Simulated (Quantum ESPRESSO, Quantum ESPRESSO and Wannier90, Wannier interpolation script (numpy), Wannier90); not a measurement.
# 2H TiTe2 monolayer: intrinsic spin Hall effect

How well does 2H TiTe2 monolayer turn a charge current into a spin current?

Method: PBE, plane waves, spinors with spin–orbit coupling; Wannier interpolation, in Quantum ESPRESSO and Wannier90.

Report form: the programs' logs are mostly left out.

### 1. Starting point

The cell holds 3 atoms: 1 Ti and 2 Te. Cell: a = 3.797 Å, b = 3.797 Å, c = 16.860 Å, α = 90.0°, β = 90.0°, γ = 120.0°. own sheet built from covalent radii, 13 A of vacuum; start for a relaxation. Vacuum lies along c.

 

### 2. Coarse relaxation

The built sheet is only a guess, so atoms and in-plane cell are relaxed first, cheaply: no spin–orbit coupling and a coarse mesh. The height of the cell is held.

Input file relax.in:

```
&control
  calculation = 'vc-relax', prefix = 'w', outdir = './tmp', pseudo_dir = './pseudo', forc_conv_thr = 2e-03, etot_conv_thr = 1e-5, nstep = 45
/
&system
  ibrav = 0, nat = 3, ntyp = 2
  ecutwfc = 76
  occupations = 'smearing', smearing = 'fd', degauss = 0.003675
/
&electrons
  conv_thr = 1e-09, mixing_beta = 0.4, electron_maxstep = 100
/
&ions
/
&cell
  cell_dofree = '2Dxy', press_conv_thr = 2.0
/
CELL_PARAMETERS angstrom
 3.7965200000 0.0000000000 0.0000000000
 -1.8982600000 3.2878830000 0.0000000000
 0.0000000000 0.0000000000 16.8600000000
ATOMIC_SPECIES
 Ti 1.0 Ti.upf
 Te 1.0 Te.upf
ATOMIC_POSITIONS crystal
 Ti 0.0000000000 0.0000000000 0.5000000000
 Te 0.3333333300 0.6666666700 0.6144615900
 Te 0.3333333300 0.6666666700 0.3855384100
K_POINTS automatic
 5 5 1 0 0 0
```

On the command line:

```
> OMP_NUM_THREADS=1 mpirun -n 4 pw.x -nk 4 -in relax.in > relax.out
```

Run time: 2.1 min. Hardware: 4 MPI ranks of Arm Neoverse V2, shared host.

Over 7 geometries the lattice constant goes from 3.797 to 3.749 Å and the thickness between the outer atoms from 3.86 to 3.58 Å; the total force ends at 0.025 eV/Å.

### 3. Relaxation

A finer mesh and a tighter force limit finish the relaxation; a new start also renews the basis for the changed cell.

Input file relax.in:

```
&control
  calculation = 'vc-relax', prefix = 'w', outdir = './tmp', pseudo_dir = './pseudo', forc_conv_thr = 4e-04, etot_conv_thr = 1e-5, nstep = 45
/
&system
  ibrav = 0, nat = 3, ntyp = 2
  ecutwfc = 76
  occupations = 'smearing', smearing = 'fd', degauss = 0.003675
/
&electrons
  conv_thr = 1e-09, mixing_beta = 0.4, electron_maxstep = 100
/
&ions
/
&cell
  cell_dofree = '2Dxy', press_conv_thr = 0.5
/
CELL_PARAMETERS angstrom
 3.7488031285 0.0000000000 0.0000000000
 -1.8744015642 3.2465587431 0.0000000000
 0.0000000000 0.0000000000 16.8600000000
ATOMIC_SPECIES
 Ti 1.0 Ti.upf
 Te 1.0 Te.upf
ATOMIC_POSITIONS crystal
 Ti -0.0000000000 -0.0000000000 0.5000000000
 Te 0.3333333333 0.6666666667 0.6060389574
 Te 0.3333333333 0.6666666667 0.3939610426
K_POINTS automatic
 7 7 1 0 0 0
```

Wall time 36 s (4 MPI ranks).

Over 1 geometries the lattice constant goes from 3.749 to 3.749 Å and the thickness between the outer atoms from 3.58 to 3.58 Å; the total force ends at 0.012 eV/Å.

### 4. The state with spin–orbit coupling

Without spin–orbit coupling the spin Hall conductivity of a non-magnetic crystal vanishes, so the run uses two-component states. It also sets the energy scale for the windows of the Wannier step.

Input file scf.in:

```
&control
  calculation = 'scf', prefix = 'w', outdir = './tmp', pseudo_dir = './pseudo'
/
&system
  ibrav = 0, nat = 3, ntyp = 2
  ecutwfc = 71
  occupations = 'smearing', smearing = 'fd', degauss = 0.003675
  nbnd = 59
  noncolin = .true., lspinorb = .true.
/
&electrons
  conv_thr = 1e-09, mixing_beta = 0.4, mixing_mode = 'plain', electron_maxstep = 100
/
CELL_PARAMETERS angstrom
 3.74880313 0.00000000 0.00000000
 -1.87440156 3.24655874 0.00000000
 0.00000000 0.00000000 16.86000000
ATOMIC_SPECIES
 Ti 1.0 Ti.upf
 Te 1.0 Te.upf
ATOMIC_POSITIONS crystal
 Ti 0.00000000 0.00000000 0.50000000
 Te 0.33333333 0.66666667 0.60603896
 Te 0.33333333 0.66666667 0.39396104
K_POINTS automatic
 7 7 1 0 0 0
```

On the command line:

```
> OMP_NUM_THREADS=1 mpirun -n 4 pw.x -nk 4 -in scf.in > scf.out
```

The job ended after 68 s (4 MPI ranks).

This step gave:

```yaml
fermi_energy: 0.8327 eV
```

The run, held to time reversal, converged; its Fermi energy lies at 0.83 eV on this program's zero.

### 5. Reference path

A path that lies mostly off the mesh serves as the test of the interpolation.

Input file bands.in:

```
&control
  calculation = 'bands', prefix = 'w', outdir = './tmp', pseudo_dir = './pseudo', verbosity = 'low'
/
&system
  ibrav = 0, nat = 3, ntyp = 2
  ecutwfc = 71
  occupations = 'smearing', smearing = 'fd', degauss = 0.003675
  nbnd = 59
  noncolin = .true., lspinorb = .true.
/
&electrons
  conv_thr = 1e-09, mixing_beta = 0.4, mixing_mode = 'plain', electron_maxstep = 100, diago_full_acc = .true.
/
CELL_PARAMETERS angstrom
 3.74880313 0.00000000 0.00000000
 -1.87440156 3.24655874 0.00000000
 0.00000000 0.00000000 16.86000000
ATOMIC_SPECIES
 Ti 1.0 Ti.upf
 Te 1.0 Te.upf
ATOMIC_POSITIONS crystal
 Ti 0.00000000 0.00000000 0.50000000
 Te 0.33333333 0.66666667 0.60603896
 Te 0.33333333 0.66666667 0.39396104
K_POINTS crystal_b
4
 0.00000000 0.00000000 0.00000000 10
 0.50000000 -0.00000000 0.00000000 10
 0.33333333 0.33333333 0.00000000 10
 0.00000000 0.00000000 0.00000000 10
```

On the command line:

```
> OMP_NUM_THREADS=1 mpirun -n 4 pw.x -nk 4 -in bands.in > bands.out
```

It took 3.7 min on 4 MPI ranks; 15 min of CPU time.

### 6. States on the Wannier mesh

This interface needs every point of a uniform mesh, without symmetry, and many empty states for the outer window.

Input file nscf.in:

```
&control
  calculation = 'nscf', prefix = 'w', outdir = './tmp', pseudo_dir = './pseudo', verbosity = 'low'
/
&system
  ibrav = 0, nat = 3, ntyp = 2
  ecutwfc = 71
  occupations = 'smearing', smearing = 'fd', degauss = 0.003675
  nbnd = 122
  noncolin = .true., lspinorb = .true.
  nosym = .true., noinv = .true.
/
&electrons
  conv_thr = 1e-09, mixing_beta = 0.4, mixing_mode = 'plain', electron_maxstep = 100, diago_full_acc = .true.
/
CELL_PARAMETERS angstrom
 3.74880313 0.00000000 0.00000000
 -1.87440156 3.24655874 0.00000000
 0.00000000 0.00000000 16.86000000
ATOMIC_SPECIES
 Ti 1.0 Ti.upf
 Te 1.0 Te.upf
ATOMIC_POSITIONS crystal
 Ti 0.00000000 0.00000000 0.50000000
 Te 0.33333333 0.66666667 0.60603896
 Te 0.33333333 0.66666667 0.39396104
K_POINTS crystal
16
 0.0000000000 0.0000000000 0.0000000000 0.06250000
 0.0000000000 0.2500000000 0.0000000000 0.06250000
 0.0000000000 0.5000000000 0.0000000000 0.06250000
 ... (the rest of the uniform mesh)
```

On the command line:

```
> OMP_NUM_THREADS=1 mpirun -n 4 pw.x -nk 4 -in nscf.in > nscf.out
```

The job ended after 4.7 min (4 MPI ranks).

### 7. Overlaps, projections and spin matrices

Overlaps between neighbouring points give spreads and the position operator; the spin matrices serve the spin current.

Input file pw2wan.in:

```
&inputpp
  outdir = './tmp', prefix = 'w', seedname = 'w'
  write_mmn = .true., write_amn = .true., write_spn = .true., spn_formatted = .true.
/
```

On the command line:

```
> OMP_NUM_THREADS=1 mpirun -n 4 pw2wannier90.x -in pw2wan.in > pw2wannier90.out
```

Run time: 35 s. Hardware: 4 MPI ranks; 2.3 min of CPU time.

### 8. Wannier90

The subspace is chosen for smoothness across the zone with the frozen states kept; with no localisation steps the functions are the projections of the trial orbitals on that subspace.

Input file w.win:

```
num_wann = 28
num_bands = 94
exclude_bands = 1-28
dis_win_max = 18.67
dis_froz_max = 3.93
dis_num_iter = 100
dis_conv_tol = 1e-7
dis_mix_ratio = 0.8
num_iter = 0
conv_tol = 1e-6
conv_window = 4
num_print_cycles = 50
guiding_centres = true
spinors = true
spn_formatted = true
write_u_matrices = true
begin projections
f=0.000000,0.000000,0.500000:s;d
f=0.333333,0.666667,0.606039:s;p
f=0.333333,0.666667,0.393961:s;p
end projections
begin unit_cell_cart
ang
 3.74880313 0.00000000 0.00000000
 -1.87440156 3.24655874 0.00000000
 0.00000000 0.00000000 16.86000000
end unit_cell_cart
begin atoms_frac
Ti 0.00000000 0.00000000 0.50000000
Te 0.33333333 0.66666667 0.60603896
Te 0.33333333 0.66666667 0.39396104
end atoms_frac
mp_grid = 4 4 1
begin kpoints
 0.0000000000 0.0000000000 0.0000000000
 0.0000000000 0.2500000000 0.0000000000
 0.0000000000 0.5000000000 0.0000000000
 ... (the rest of the uniform mesh)
end kpoints
```

On the command line:

```
> OMP_NUM_THREADS=1 mpirun -n 4 wannier90.x w > wannier90.out
```

Wannier90's subspace iteration was stopped at its cap, which is common practice; the check of the interpolation is the first test of the model.

This step gave:

* gauge-invariant spread: 36.72 Å²
* diagonal spread: 0.2179 Å²
* off-diagonal spread: 14.55 Å²
* total spread: 51.49 Å²

### 9. Check of the interpolation

Before any sum the model is held against the path.

Input file w.win:

```
(the same file with)
geninterp = true
```

On the command line:

```
> OMP_NUM_THREADS=1 postw90.x w > geninterp.out
```

Wannier model against the run's bands. Electronic bands along the path, in eV, zero at the Fermi level; # counts the bands kept:

| point | #9 | #10 | #11 | #12 | #13 | #14 | #15 | #16 |
| --- | --- | --- | --- | --- | --- | --- | --- | --- |
| Γ | -0.31 | -0.31 | -0.03 | -0.03 | 0.72 | 0.72 | 2.39 | 2.39 |
| halfway | -0.81 | -0.81 | -0.53 | -0.53 | 0.32 | 0.32 | 1.76 | 1.76 |
| M | -0.94 | -0.94 | -0.39 | -0.39 | 0.04 | 0.04 | 1.50 | 1.50 |
| halfway | -1.73 | -1.71 | -0.77 | -0.76 | 0.40 | 0.47 | 1.56 | 1.57 |
| K | -2.26 | -2.24 | -0.84 | -0.83 | 0.70 | 0.79 | 1.39 | 1.41 |
| halfway | -1.05 | -1.04 | -0.58 | -0.42 | 0.32 | 0.36 | 1.62 | 1.72 |
| Γ | -0.31 | -0.31 | -0.03 | -0.03 | 0.72 | 0.72 | 2.39 | 2.39 |

The same for DFT:

| point | #9 | #10 | #11 | #12 | #13 | #14 | #15 | #16 |
| --- | --- | --- | --- | --- | --- | --- | --- | --- |
| Γ | -0.31 | -0.31 | -0.03 | -0.03 | 0.72 | 0.72 | 2.39 | 2.39 |
| M | -0.94 | -0.94 | -0.39 | -0.39 | 0.04 | 0.04 | 1.50 | 1.50 |
| K | -2.31 | -2.29 | -0.82 | -0.82 | 0.64 | 0.73 | 1.36 | 1.38 |
| Γ | -0.31 | -0.31 | -0.03 | -0.03 | 0.72 | 0.72 | 2.39 | 2.39 |

This step gave:

```
miss along the path near the Fermi energy, r.m.s.  : 0.0243 eV
miss along the path near the Fermi energy, largest : 0.1649 eV
```

### 10. Sums over the zone

The spin Berry curvature peaks sharply where spin–orbit coupling splits states near the Fermi energy, so the sum is repeated on finer meshes, and a temperature smooths the occupation step.

A script takes Wannier90's subspace and gauge as they are, with no iterations of its own, and reads the exact spin matrices. Pairs of states closer than 0.02 eV are damped in the spin and orbital sums (the key broadening serves the optics alone). Meshes are rounded to multiples of the Wannier mesh, and the results are averaged over the point group, which imposes its zeros and equalities. The cell holds 16.9 Å along the normal, vacuum included. Logs give S/cm of that cell; tables and results give the sheet's conductance, and components with a current or field along the normal have no meaning.

Input file berry.in:

```
seed = w
model = wannier90
reduce_mesh = true
fermi_energy = 0.90108
temperature = 100
threads = 4
meshes = 52 52 1  108 108 1  160 160 1
outer_window = -11.1 18.67
frozen_window = -11.1 3.93
broadening = 0.2
plane = -0.5 -0.5 -0.0  1 0 0  0 1 0
plane_points = 61
filled_bands = 16
```

On the command line:

```
> python berry.py berry.in
```

Run time: 5.4 s. Hardware: 4 threads; peak memory 0.14 GiB; 12 s of CPU time.

The coarse mesh showed a gap, so the Fermi energy was left as typed; on the dense mesh the bands cross it and the electron count is off, so these sums are not taken as properties.

Numbers from this step:

| Quantity | Value |
| --- | --- |
| least singular value of the projections | 0.2666 |
| miss along the path near the Fermi energy, r.m.s. | 0.0243 eV |
| miss along the path near the Fermi energy, largest | 0.1649 eV |

### 11. Summary of results

```json
{"Hall conductivities": "none obtained"}
```

No Hall value is taken from this chain: the electron count at the typed Fermi energy is off, as told above.

[Logs and program files are shortened in this print: banners, set-up blocks, solver, clock and traceback lines can be left out without a mark of their own.]

[Logs are printed without paths, hosts, clocks, repeated set-up lines and the standing remarks that a program may print on its own settings, such as how far it seeks lower states.]

[Hosts, paths, dates, database ids (printed as entryN), source tags and the programs' standing remarks are cut or masked in the printed files.]

[Where a cell is said to come from a database of computed structures, the database is the Materials Project.]

[Lattice constants of own cells that a recipe calls measured were typed without a cited source.]

[This study's Quantum ESPRESSO runs used version 7.5.]
